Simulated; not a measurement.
Consider Te2W (2H monolayer).

The cell holds 3 atoms: 1 W and 2 Te. Its edges and angles: a = 3.450 Å, b = 3.450 Å, c = 30.500 Å, α = 90.0°, β = 90.0°, γ = 120.0°. Vacuum lies along c.

```
W Te
1.0
     3.45023    0.00000    0.00000
    -1.72511    2.98799    0.00000
     0.00000    0.00000   30.50000
W Te
1 2
Cartesian
  0.0000 1.9920 15.2500
  1.7251 0.9960 17.0733
  1.7251 0.9960 13.4267
```

The structure was relaxed with PBEsol-D3(BJ). The runs that relaxed it are not among those shown. Spin-orbit coupling is left out unless a run names it. PAW set soft_2, made with PBE.

Gaps computed with an electronic-structure code without a self-energy: PBEsol 1.27 eV, PBEsol+SOC 0.92 eV and HSE06 1.70 eV.

**Question.** Estimate the G0W0@PBEsol gap with 9×9×1 mesh, 418 empty bands, screening to 70 eV, default PAW files.

About 1.90 eV: on its mesh the run moves the gap from 1.36 eV by +0.54 eV. A band edge moves to another state on the way. Among the scalar-relativistic levels given, HSE06 is nearest (−0.20 eV). Spin-orbit coupling is not in that value; its −0.35 eV at the PBEsol level would bring it to about 1.55 eV. Bands and cutoff are finite, so the gap is not at the basis limit. The miss can reach some tenths of an eV and take either sign; the mesh is an error of its own. The mesh in the plane is coarse for a sheet; gap and any exciton binding can still move on denser ones. The many-body steps are scalar-relativistic: spin-orbit coupling is not in them.

Wall times in the study that this comes from, which may hold more runs than are used here (Te2W, 3 atoms, cutoff 420 eV), all on 1 × NVIDIA H100 80GB HBM3 (shared by up to 6 runs) with 3 threads of AMD EPYC 7R13 (Zen 3), shared host:

| run | level | k-mesh | empty bands | screening cutoff | frequencies | wall time |
| --- | --- | --- | --- | --- | --- | --- |
| SCF and bands | PBEsol | 6×6×1 | – | – | – | 6.1 s |
| G0W0 | PBEsol | 9×9×1 | 418 | 70 eV | contour deformation | 76 s |
| SCF and bands | HSE06 | 6×6×1 | – | – | – | 21 s |
| SCF and bands | PBEsol, spin-orbit | 6×6×1 | – | – | – | 7 s |

[Paths, hosts, dates, memory and timing lines, banners, echoed tables and standing remarks are left out of the program output.]

[Logs are printed without paths, hosts, clocks, repeated set-up lines and the standing remarks that a program may print on its own settings, such as how far it seeks lower states.]

[Runs of the session that timed out or met a known fault of the program may be left out.]

[Cells called generated may have been cut or substituted from an entry of the Crystallography Open Database or the Materials Project.]

[Hosts, paths, dates, database ids (printed as entryN), source tags and the programs' standing remarks are cut or masked in the printed files.]
